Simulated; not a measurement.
# Simulated STM of Pt(110)-(3x1)-Sn surface alloy, part 2 of 3

What would an STM show on Pt(110)-(3x1)-Sn surface alloy at several biases?

Plane-wave DFT, r2SCAN, built-in PAW (the session's first sound run).

So far, work function, upper face (eV): step 2 (relaxation) 4.87.

## 3. Band densities for the images

This step: plane-wave DFT, r2SCAN, built-in PAW; Tersoff-Hamann images.

In the Tersoff-Hamann model the current follows the density of the states between the Fermi level and the bias, at the tip's place. That density is a faint tail, so the mesh is dense, empty bands are added and converged tightly, and narrow windows give the spectrum.

input.yaml

```yaml
crystal:
  lattice:
    - [3.92, 0.0, 0.0]
    - [0.0, 8.3155757468, 0.0]
    - [0.0, 0.0, 22.8917171645]
  atoms:
    - { symbol: Pt, position: [0.0, 1.7e-09, 0.3713133418] }
    - { symbol: Pt, position: [0.0, 0.3333333317, 0.3713133418] }
    - { symbol: Pt, position: [0.0, 0.6666666667, 0.3713133418] }
    - { symbol: Pt, position: [0.5, 0.1666666667, 0.4318561696] }
    - { symbol: Pt, position: [0.5, 0.5000000017, 0.4318561696] }
    - { symbol: Pt, position: [0.5, 0.8333333317, 0.4318561696] }
    - { symbol: Pt, position: [0.0, 0.0014398969, 0.4912140726] }
    - { symbol: Pt, position: [0.0, 0.3318934364, 0.4912140726] }
    - { symbol: Pt, position: [0.0, 0.6666666667, 0.4954601268] }
    - { symbol: Pt, position: [0.5, 0.1666666667, 0.5586194127] }
    - { symbol: Pt, position: [0.5, 0.5026236882, 0.5589526115] }
    - { symbol: Pt, position: [0.5, 0.8307096451, 0.5589526115] }
    - { symbol: Pt, position: [0.0, -0.0025511772, 0.6098446208] }
    - { symbol: Pt, position: [0.0, 0.3358845106, 0.6098446208] }
    - { symbol: Sn, position: [0.0, 0.6666666667, 0.6223543136] }
kpoints:
  mp_grid: { grid: [16, 8, 1] }
hamiltonian:
  xc: r2scan
scf:
  occupations: { method: fermi_dirac, width: 0.05 }
  convergence: { dr2_threshold: 1.0e-09 }
  n_extra_bands: 30
efield:
  axis: 3
  dipole_correction: true
  ramp_position: 0.97
  ramp_width: 0.06
output:
  band_densities:
    - { e_range: [-0.2, 0] }
    - { e_range: [-0.7, 0] }
    - { e_range: [-1.5, 0] }
    - { e_range: [0, 0.2] }
    - { e_range: [0, 0.7] }
    - { e_range: [0, 1.5] }
    - { e_range: [-2.0, -1.8] }
    - { e_range: [-1.8, -1.6] }
    - { e_range: [-1.6, -1.4] }
    - { e_range: [-1.4, -1.2] }
    - { e_range: [-1.2, -1.0] }
    - { e_range: [-1.0, -0.8] }
    - { e_range: [-0.8, -0.6] }
    - { e_range: [-0.6, -0.4] }
    - { e_range: [-0.4, -0.2] }
    - { e_range: [0.2, 0.4] }
    - { e_range: [0.4, 0.6] }
    - { e_range: [0.6, 0.8] }
    - { e_range: [0.8, 1.0] }
    - { e_range: [1.0, 1.2] }
    - { e_range: [1.2, 1.4] }
    - { e_range: [1.4, 1.6] }
    - { e_range: [1.6, 1.8] }
    - { e_range: [1.8, 2.0] }
  band_residual_tolerance: 0.0001
  dos: { projected: true, e_range: [-5, 4] }
  write_potential: true
  write_density: true
  volumetric_format: npy
```

Launch:

```bash
$ dft run input.yaml --threads 8 --pin off --max-ram 12288MiB --backend cpu --events-out ev --progress --plain --runs-dir out
```

Numbers of over 12 decimals in the logs are rounded to 6 here.

Output:

```text
[...]
Crystal: 15 atoms, lattice volume = 746.203 Å³
Basis set: ecut = 500 eV, 18883 PW (Γ), exchange–correlation on 120×256×720 points (64 copies of the dense FFT grid, shifted against one another)
Bands: 163, of which v1, the nominal top of the filled ones, is band 133 counted from 1 (132 counted from 0)
Symmetry: 4 space group operations
[...]
k-points: 45 of 128
[...]
SCF iter   1: F=—  HF=-181547.766716 eV  |F-HF|=—  |Δ(HF+E_count)|=         —  Δρ=1.20e-2  dr2=5.73e0  dr2_τ=2.24e-1  ethr=1.77e-3  p=0.049 e·Å  D=1.20e-2 V/Å  ΔV_dip=-0.27 eV  dr2_dipole=1.63e0  V_vac-E_F(+/−)=5.13/5.41 eV  ⟨swp⟩=7.9  Hψ=31410  notcnv=0  defer=370
[...]
SCF iter  19: F=-181547.709996 eV  HF=-181547.709996 eV  |F-HF|=3.20e-10  |Δ(HF+E_count)|=  2.91e-10  Δρ=9.60e-8  dr2=2.75e-10  dr2_τ=9.44e-12  ethr=1.00e-12  p=0.081 e·Å  D=1.95e-2 V/Å  ΔV_dip=-0.45 eV  dr2_dipole=2.81e-12  V_vac-E_F(+/−)=4.88/5.32 eV  ⟨swp⟩=9.1  Hψ=20652  notcnv=0
SCF 1 converged in 19 iterations: F = -181547.709996 eV  dr2 = 2.75e-10
[...]
WARN: The input density's exchange-correlation potential varies sharply where the density is thin. Do not read a vacuum level from v_tot or v_xc, or from such a field of the output density. On a cell that repeats whose density bears no net charge and no dipole along the vacuum's axis use v_es (v_loc + v_h of the components); under efield.dipole_correction with no amplitude use v_es + v_field, which holds any external [...]
SCF converged after 19 iterations
[...]
Free energy (F): -181547.709996 eV
[...]
Internal energy: -181547.539292 eV  (E = F + TS)
E sigma→0 (E₀):  -181547.624644 eV
Entropy (-TS):   -0.170704 eV (-11.380 meV/atom)
Fermi energy:    3.387137 eV
Dipole field:    D = 0.019524 V/Å  (p = 0.080513 e·Å, saw-weighted, corrected)
Work function:   Φ+ = 4.8752 eV   Φ− = 5.3222 eV
[...]
--- Band table (eV; the first three rows and the last of 45) ---
  k-point 0: bands = [... 129 lower, 3.0483, 3.0637, 3.0996, 3.2207, 3.5695, 3.6405, 3.6916, 3.8306, ... 26 higher]
  k-point 1: bands = [... 129 lower, 3.1239, 3.1381, 3.2620, 3.5019, 3.5455, 3.6277, 3.6688, 3.8576, ... 26 higher]
  k-point 2: bands = [... 129 lower, 3.2021, 3.2188, 3.4114, 3.5213, 3.5628, 3.6216, 3.7376, 3.8623, ... 26 higher]
  k-point 44: bands = [... 129 lower, 3.1280, 3.2305, 3.4462, 3.5107, 3.5293, 3.6272, 3.7291, 3.9939, ... 26 higher]
--- Band densities, each state counted as filled ---
  window                                       electrons  max residual (eV)  cut levels
  e_range: [-0.2, 0]                            4.328125             2.0e-6           0
  e_range: [-0.7, 0]                           17.109375             2.3e-6           0
  e_range: [-1.5, 0]                           35.046875             2.3e-6           0
  e_range: [0, 0.2]                             4.359375             7.9e-6           0
  e_range: [0, 0.7]                             8.906250             4.2e-5           0
  e_range: [0, 1.5]                            13.343750             4.5e-5           0
  e_range: [-2, -1.8]                           3.953125             2.2e-6           0
  e_range: [-1.8, -1.6]                         4.125000             2.2e-6           0
  e_range: [-1.6, -1.4]                         4.656250             2.2e-6           0
  e_range: [-1.4, -1.2]                         4.921875             2.2e-6           0
  e_range: [-1.2, -1]                           4.265625             2.2e-6           0
  e_range: [-1, -0.8]                           3.515625             2.2e-6           0
  e_range: [-0.8, -0.6]                         5.750000             2.3e-6           0
  e_range: [-0.6, -0.4]                         4.968750             2.0e-6           0
  e_range: [-0.4, -0.2]                         5.093750             2.1e-6           0
  e_range: [0.2, 0.4]                           2.703125             9.2e-6           0
  e_range: [0.4, 0.6]                           1.453125             4.2e-5           0
  e_range: [0.6, 0.8]                           1.109375             3.8e-5           0
  e_range: [0.8, 1]                             1.125000             3.7e-5           0
  e_range: [1, 1.2]                             1.031250             4.5e-5           0
  e_range: [1.2, 1.4]                           0.968750             4.2e-5           0
  e_range: [1.4, 1.6]                           1.125000             3.6e-5           0
  e_range: [1.6, 1.8]                           1.046875             3.1e-5           0
  e_range: [1.8, 2]                             1.078125             4.7e-5           0
```

Elapsed: 4.7 min, on 8 threads of Intel Xeon 6975P-C (Granite Rapids), shared host; peak memory 8.9 GiB.

This step gave:

* energy at zero smearing: -181547.6246 eV
* work function, upper face: 4.875 eV
* work function, lower face: 5.322 eV
* dipole along the normal: 0.08051 e·Å
* decay constant at -0.2 V: 1.256 Å⁻¹
* decay constant at -0.7 V: 1.249 Å⁻¹
* decay constant at -1.5 V: 1.279 Å⁻¹
* decay constant at +0.2 V: 1.192 Å⁻¹
* decay constant at +0.7 V: 1.201 Å⁻¹
* decay constant at +1.5 V: 1.110 Å⁻¹
* step between the vacuum levels: -0.4469 eV

Tip height over the top atom over a1 and a2. Constant current at the density 1.190e-04 e/Å^3, sample bias +0.2 V.

Ten even steps from '_' (1.95 Å) to '@' (2.73 Å):
```
@@@@@@@@@@@@%%%%####****++++++++++++++****####%%%%@@@@@@@@@@
@@@@@@@@%%%%%%####****++++==========++++****####%%%%%%@@@@@@
%%%%%%%%%%####****++++====----------====++++****####%%%%%%%%
##########****++++====--::::::::::::::--====++++****########
########******++====--::....______....::--====++******######
%%%%%%######**++++==--::..__________..::--==++++**######%%%%
%%%%%%%%%%####**++==--::..__________..::--==++**####%%%%%%%%
%%%%%%%%%%####**++++==--::..______..::--==++++**####%%%%%%%%
%%%%%%%%####****++==--::..__________..::--==++****####%%%%%%
##########****++++==--::....______....::--==++++****########
########******++====--::::..........::::--====++******######
%%%%########****++++====----::::::----====++++****########%%
@@@@%%%%%%%%####****++++==============++++****####%%%%%%%%@@
@@@@@@@@@@%%%%%%####****++++======++++****####%%%%%%@@@@@@@@
@@@@@@@@@@@@%%%%####****++++++++++++++****####%%%%@@@@@@@@@@
@@@@@@@@@@%%%%%%####****++++++++++++++****####%%%%%%@@@@@@@@
@@@@%%%%%%%%%%####****++++++++++++++++++****####%%%%%%%%%%@@
%%%%%%%%%%######****++++++==========++++++****######%%%%%%%%
%%%%%%%%%%######******++++++======++++++******######%%%%%%%%
@@@@@@%%%%%%%%####****++++++++++++++++++****####%%%%%%%%@@@@
@@@@@@@@@@%%%%%%####****++++++++++++++****####%%%%%%@@@@@@@@
@@@@@@@@@@@@%%%%####****++++++++++++++****####%%%%@@@@@@@@@@
```
Columns: a1 from 0 to 0.967; rows upwards: a2 from 0 to 0.984.

Tip height over the top atom over a1 and a2. Constant current at the density 3.478e-06 e/Å^3, sample bias +0.2 V.

Values in Å, 12 rows by 16 columns, each cell a mean:
```
4.10 4.10 4.08 4.07 4.04 4.02 3.99 3.98 3.98 3.99 4.00 4.03 4.05 4.08 4.09 4.10
4.05 4.04 4.03 4.01 3.98 3.95 3.92 3.91 3.90 3.91 3.93 3.96 3.99 4.02 4.04 4.05
4.00 3.99 3.97 3.95 3.91 3.87 3.84 3.81 3.81 3.82 3.85 3.89 3.93 3.96 3.98 4.00
3.99 3.98 3.96 3.92 3.88 3.83 3.78 3.75 3.75 3.77 3.80 3.85 3.90 3.94 3.97 3.99
3.99 3.98 3.96 3.92 3.88 3.83 3.79 3.75 3.75 3.77 3.81 3.85 3.90 3.94 3.97 3.99
4.00 3.99 3.97 3.95 3.91 3.87 3.84 3.82 3.81 3.82 3.85 3.89 3.93 3.96 3.98 4.00
4.06 4.05 4.03 4.01 3.99 3.96 3.93 3.91 3.91 3.92 3.94 3.97 4.00 4.02 4.04 4.05
4.11 4.10 4.09 4.07 4.04 4.02 4.00 3.98 3.98 3.99 4.01 4.03 4.06 4.08 4.09 4.11
4.12 4.11 4.10 4.08 4.06 4.04 4.02 4.01 4.01 4.01 4.03 4.05 4.07 4.09 4.11 4.11
4.11 4.10 4.09 4.07 4.06 4.04 4.02 4.01 4.01 4.02 4.03 4.05 4.07 4.08 4.10 4.10
4.11 4.11 4.09 4.08 4.06 4.04 4.02 4.01 4.01 4.02 4.03 4.05 4.07 4.09 4.10 4.11
4.12 4.11 4.10 4.08 4.06 4.04 4.02 4.01 4.00 4.01 4.03 4.05 4.07 4.09 4.11 4.12
```
Columns: a1 from 0 to 0.967; rows upwards: a2 from 0 to 0.984.

Tip height over the top atom over a1 and a2. Constant current at the density 4.713e-04 e/Å^3, sample bias -0.7 V.

Values in Å, 12 rows by 16 columns, each cell a mean:
```
2.58 2.57 2.54 2.48 2.41 2.33 2.24 2.16 2.14 2.19 2.28 2.37 2.45 2.51 2.55 2.58
2.62 2.60 2.56 2.51 2.43 2.33 2.23 2.15 2.13 2.18 2.28 2.38 2.47 2.54 2.58 2.61
2.75 2.73 2.69 2.63 2.55 2.44 2.33 2.24 2.22 2.28 2.38 2.49 2.59 2.66 2.71 2.74
2.88 2.86 2.82 2.76 2.68 2.58 2.47 2.39 2.37 2.42 2.52 2.63 2.72 2.79 2.84 2.87
2.88 2.86 2.82 2.76 2.68 2.58 2.47 2.39 2.36 2.42 2.52 2.63 2.72 2.79 2.84 2.87
2.74 2.73 2.69 2.62 2.54 2.43 2.32 2.23 2.21 2.27 2.37 2.48 2.58 2.65 2.71 2.74
2.61 2.59 2.56 2.50 2.42 2.33 2.23 2.14 2.12 2.18 2.27 2.37 2.46 2.53 2.58 2.60
2.58 2.57 2.53 2.48 2.41 2.32 2.23 2.16 2.14 2.19 2.27 2.37 2.45 2.51 2.55 2.58
2.51 2.49 2.46 2.41 2.34 2.25 2.16 2.08 2.06 2.12 2.20 2.29 2.37 2.44 2.48 2.50
2.40 2.39 2.36 2.30 2.23 2.14 2.04 1.96 1.94 2.00 2.09 2.18 2.26 2.33 2.37 2.40
2.44 2.42 2.39 2.34 2.27 2.18 2.08 2.00 1.98 2.04 2.13 2.22 2.30 2.36 2.41 2.43
2.55 2.54 2.50 2.45 2.38 2.30 2.21 2.13 2.11 2.16 2.25 2.34 2.42 2.48 2.52 2.55
```
Columns: a1 from 0 to 0.967; rows upwards: a2 from 0 to 0.984.

Tip height over the top atom over a1 and a2. Constant current at the density 1.167e-05 e/Å^3, sample bias -0.7 V.

Ten even steps from '0' (3.64 Å) to '9' (4.27 Å):
```
555554443332222222223334445555
666555544433332223333444555566
666666655544433333444555666666
777777666555544444555566677777
888888777666555555566677788888
999998887776666666667778889999
999999888877766666777888899999
999999988877766666777888999999
999999888777666666677788899999
999888877766665556666777888899
888877776665555555556667777888
777776665554444444445556667777
666665555444333333344455556666
555555444333322222333344455555
555444433322221112222333444455
444443332221111111112223334444
333333222111000000011122233333
333322221110000000001112222333
333322221110000000001112222333
333333222111000000011122233333
444443332221111111112223334444
555444443322221112222334444455
```
Columns: a1 from 0 to 0.967; rows upwards: a2 from 0 to 0.984.

Density over a1 and a2. Constant height 4 Å over the top atom, sample bias -0.2 V.

Values in units of 1e-6 e/Å³, 12 rows by 16 columns, each cell a mean:
```
3.9 3.8 3.5 3.2 2.9 2.5 2.3 2.1 2.1 2.2 2.4 2.7 3.0 3.4 3.6 3.8
3.7 3.6 3.4 3.1 2.8 2.5 2.2 2.1 2.1 2.2 2.4 2.6 2.9 3.2 3.5 3.7
3.7 3.6 3.4 3.1 2.8 2.5 2.2 2.1 2.1 2.1 2.3 2.6 2.9 3.2 3.5 3.6
3.8 3.7 3.5 3.2 2.9 2.5 2.3 2.1 2.1 2.2 2.4 2.7 3.0 3.3 3.6 3.8
3.8 3.7 3.5 3.2 2.9 2.5 2.3 2.1 2.1 2.2 2.4 2.7 3.0 3.3 3.6 3.8
3.6 3.6 3.3 3.1 2.8 2.5 2.2 2.1 2.0 2.1 2.3 2.6 2.9 3.2 3.5 3.6
3.7 3.6 3.4 3.1 2.8 2.5 2.3 2.1 2.1 2.2 2.4 2.6 2.9 3.3 3.5 3.7
3.9 3.7 3.5 3.2 2.9 2.5 2.3 2.1 2.1 2.2 2.4 2.7 3.0 3.4 3.6 3.8
3.7 3.6 3.4 3.1 2.7 2.4 2.2 2.0 2.0 2.1 2.3 2.6 2.9 3.2 3.5 3.6
3.4 3.3 3.1 2.9 2.6 2.3 2.1 1.9 1.9 2.0 2.2 2.4 2.7 3.0 3.3 3.4
3.5 3.4 3.2 2.9 2.6 2.3 2.1 1.9 1.9 2.0 2.2 2.5 2.8 3.1 3.3 3.5
3.8 3.7 3.5 3.2 2.8 2.5 2.2 2.1 2.0 2.1 2.3 2.6 3.0 3.3 3.6 3.8
```
Columns: a1 from 0 to 0.967; rows upwards: a2 from 0 to 0.984.

The local density of states 4 A over the top atom by energy, zero at the Fermi level; values in e/(Å³ eV):

```
energy (eV)  mean over the cell  over Sn (atom 15)  over Pt (atom 13)
      -1.90              4.6e-6             9.3e-6             4.0e-6
      -1.70              4.8e-6             8.3e-6             4.9e-6
      -1.50              5.8e-6             8.0e-6             6.5e-6
      -1.30              6.9e-6             8.2e-6             9.0e-6
      -1.10              4.9e-6             9.1e-6             6.2e-6
      -0.90              5.9e-6             1.7e-5             5.1e-6
      -0.70              1.2e-5             2.9e-5             9.4e-6
      -0.50              1.1e-5             2.3e-5             7.7e-6
      -0.30              2.7e-5             6.6e-5             2.2e-5
      -0.10              1.4e-5             2.0e-5             1.9e-5
       0.10              1.7e-5             1.7e-5             2.3e-5
       0.30              2.0e-5             1.6e-5             2.9e-5
       0.50              1.7e-5             2.3e-5             2.1e-5
       0.70              1.3e-5             2.7e-5             1.2e-5
       0.90              1.2e-5             3.9e-5             7.5e-6
       1.10              3.5e-5             9.8e-5             1.8e-5
       1.30              5.9e-5             1.4e-4             3.5e-5
       1.50              5.5e-5             1.1e-4             4.5e-5
       1.70              3.1e-5             5.0e-5             3.2e-5
       1.90              6.6e-5             9.4e-5             6.6e-5
```

States from 0 to 1.5 eV. Planar mean of the window's density against height over the top atom:

```
height over the top atom (Å)  planar mean of the window's density (e/Å³)
                        1.50                                     0.00834
                        1.75                                     0.00519
                        2.00                                     0.00314
                        2.25                                     0.00186
                        2.50                                     0.00108
                        2.75                                      6.3e-4
                        3.00                                      3.6e-4
                        3.25                                      2.1e-4
                        3.50                                      1.2e-4
                        3.75                                      6.8e-5
                        4.00                                      3.9e-5
                        4.25                                      2.3e-5
                        4.50                                      1.3e-5
                        4.75                                      7.4e-6
                        5.00                                      4.3e-6
                        5.25                                      2.5e-6
                        5.50                                      1.4e-6
                        5.75                                      8.4e-7
                        6.00                                      4.9e-7
                        6.25                                      2.8e-7
                        6.50                                      1.6e-7
                        6.75                                      9.6e-8
                        7.00                                      5.5e-8
```

Projected DOS per atom over height of the atomic layer and energy from the Fermi level. Layers: Pt3 Pt3 Pt3 Pt3 SnPt2 from below.

Ten even steps from '_' (0.16 states/eV) to '@' (2.39 states/eV), each cell a mean:
```
__________
__________
__________
__________
__________
__________
________..
________..
..........
##**++----
@@**++==++
@@++--****
##++==**==
%%++++++==
##==++==++
%%--====++
**++****++
%%**##++==
**++****==
++##==**==
++%%++%%++
..==--++--
```
Columns: height of the atomic layer (Å) from 8.5 to 14.1 (not evenly spaced); rows upwards: energy from the Fermi level (eV) from -4.97 to 3.92.

Band density in the cb plane at fractional x = 0.000, with atoms of Pt and Sn within 0.2 Å of it.

Values in Å⁻³, 12 rows by 16 columns, each cell a mean:
```
0.00 0.04 0.10 0.04 0.04 0.09 0.02 0.06 0.05 0.01 0.00 0.00 0.00 0.00 0.00 0.00
0.00 0.00 0.01 0.00 0.00 0.01 0.00 0.01 0.01 0.00 0.00 0.00 0.00 0.00 0.00 0.00
0.00 0.01 0.03 0.01 0.01 0.02 0.00 0.00 0.00 0.00 0.00 0.00 0.00 0.00 0.00 0.00
0.00 0.02 0.09 0.03 0.02 0.06 0.01 0.00 0.00 0.00 0.00 0.00 0.00 0.00 0.00 0.00
0.00 0.01 0.08 0.02 0.01 0.06 0.01 0.00 0.00 0.00 0.00 0.00 0.00 0.00 0.00 0.00
0.00 0.00 0.01 0.00 0.00 0.01 0.00 0.00 0.00 0.00 0.00 0.00 0.00 0.00 0.00 0.00
0.00 0.01 0.03 0.01 0.01 0.03 0.00 0.02 0.02 0.00 0.00 0.00 0.00 0.00 0.00 0.00
0.00 0.05 0.13 0.06 0.07 0.13 0.03 0.08 0.07 0.01 0.00 0.00 0.00 0.00 0.00 0.00
0.00 0.03 0.10 0.05 0.05 0.08 0.02 0.04 0.06 0.01 0.00 0.00 0.00 0.00 0.00 0.00
0.00 0.00 0.01 0.00 0.00 0.01 0.00 0.00 0.01 0.00 0.00 0.00 0.00 0.00 0.00 0.00
0.00 0.01 0.03 0.01 0.01 0.03 0.00 0.01 0.02 0.00 0.00 0.00 0.00 0.00 0.00 0.00
0.00 0.04 0.13 0.07 0.08 0.12 0.03 0.07 0.08 0.01 0.00 0.00 0.00 0.00 0.00 0.00
```
Columns run along c (16.0 Å, from fractional 0.27 to 0.97 of the cell), rows up along b (8.3 Å). Atoms in or near the plane, at fractional coordinates: Pt at (0.37, 0.00), Pt at (0.37, 0.33), Pt at (0.37, 0.67), Pt at (0.49, 0.00), Pt at (0.49, 0.33), Pt at (0.50, 0.67), Pt at (0.61, 0.00), Pt at (0.61, 0.34), Sn at (0.62, 0.67).

Band density in the cb plane at fractional x = 0.000, with atoms of Pt and Sn within 0.2 Å of it.

Ten steps, logarithmic in the rise over the least value, from '0' (0.00 × 1e-1 Å⁻³) to '9' (7.88 × 1e-1 Å⁻³), each cell a mean:
```
00246888862368787415888764210000000000000000
00134677641146765313687643100000000000000000
00112344320023432102455422100000000000000000
00112222210011221001222211100000000000000000
00123455431023543110011222110000000000000000
01246788863146776421011233210000000000000000
01357999984157777531011023210000000000000000
01357999984157787631011023311000000000000000
01246888863146776421011233210000000000000000
00134566531024553210011222110000000000000000
00112222210011221000122111100000000000000000
00112233320013332101355321100000000000000000
00124677641146765213677542100000000000000000
00236888862368787415788764210000000000000000
01246889973378888515888864210000000000000000
00246788862267777414688763210000000000000000
00124566641145664212467542100000000000000000
00112333310012332100233221100000000000000000
00112223210012321000122211100000000000000000
00124566531135654202466532100000000000000000
00235788852267776413678753200000000000000000
01246889973378888515888864210000000000000000
```
Columns run along c (16.0 Å, from fractional 0.27 to 0.97 of the cell), rows up along b (8.3 Å). Atoms in or near the plane, at fractional coordinates: Pt at (0.37, 0.00), Pt at (0.37, 0.33), Pt at (0.37, 0.67), Pt at (0.49, 0.00), Pt at (0.49, 0.33), Pt at (0.50, 0.67), Pt at (0.61, 0.00), Pt at (0.61, 0.34), Sn at (0.62, 0.67).

(Part 2 of 3 ends here.)

[Logs are printed without paths, hosts, clocks, repeated set-up lines and the standing remarks that a program may print on its own settings, such as how far it seeks lower states.]

[Hosts, paths, dates, database ids (printed as entryN), source tags and the programs' standing remarks are cut or masked in the printed files.]
